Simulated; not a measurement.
Computed results, one entry a study.

**1T-CdClI bilayer (like faces together) in a perpendicular field**

The cell holds 6 atoms: 2 I, 2 Cd and 2 Cl. Cell: a = 4.082 Å, b = 4.082 Å, c = 27.116 Å, α = 90.0°, β = 90.0°, γ = 120.0°. Regions: layer 1: 1T-CdClI, 3 atoms (1 I, 1 Cd and 1 Cl); layer 2: 1T-CdClI, 3 atoms (1 I, 1 Cd and 1 Cl). Vacuum lies along c.

```xyz
6
Lattice="4.0819 0.0000 0.0000 -2.0410 3.5351 0.0000 0.0000 0.0000 27.1163" Properties=species:S:1:pos:R:3
I     2.0410    1.1784    9.0000
Cd    0.0000    0.0000   10.7998
Cl    0.0000    2.3567   12.1414
I     0.0000    0.0000   18.1163
Cd    0.0000    2.3567   16.3164
Cl    2.0410    1.1784   14.9748
```

| Property | Result |
| --- | --- |
| method | plane-wave DFT, PBE-D3(BJ), built-in PAW (and 4 further levels or steps) |
| program | unnamed code |
| settings of one run | cutoff 420 eV, 12×12×1 k-mesh, smearing width 0.05 eV, 2 layers, stack 1T-CdClI bilayer (like faces together) |
| cost | 12 runs, 9.8 min in all on 4 threads of Arm Neoverse V2, shared host (the runs of this entry) |
| notes | The program’s warnings: xc potential rough in thin density. Semilocal functionals give gaps that are too small, and excitons are not included. The field series itself is without spin-orbit coupling. |
| gap without field | 2.21 eV |
| ionisation energy, upper face | 6.05 eV |
| electron affinity, upper face | 3.84 eV |
| step between the vacuum levels | 0.0355 eV |
| equivalent conductor thickness, atoms held | 9.32 Å |
| equivalent conductor thickness, atoms relaxed | 10.1 Å |
| largest split over 2k that stays linear in k at 0 V/Å | 0.236 eV Å |
| largest split over 2k that stays linear in k at 0.3 V/Å | 0.446 eV Å |

The induced dipole equals that of a perfect conductor 9.32 Å thick, while the outer atoms lie 9.12 Å apart; an out-of-plane ε follows only once a thickness t is chosen, by 1 − 1/ε = 9.32 Å / t. The two faces differ: the vacuum level above lies 0.04 eV higher than the one below.

[Logs are printed without paths, hosts, clocks, repeated set-up lines and the standing remarks that a program may print on its own settings, such as how far it seeks lower states.]

[Hosts, paths, dates, database ids (printed as entryN), source tags and the programs' standing remarks are cut or masked in the printed files.]

[Maps of the electrostatic potential energy from the program leave out the sawtooth potential of an applied field or a dipole correction, so their vacuum need not be flat; planar profiles and work functions include it.]
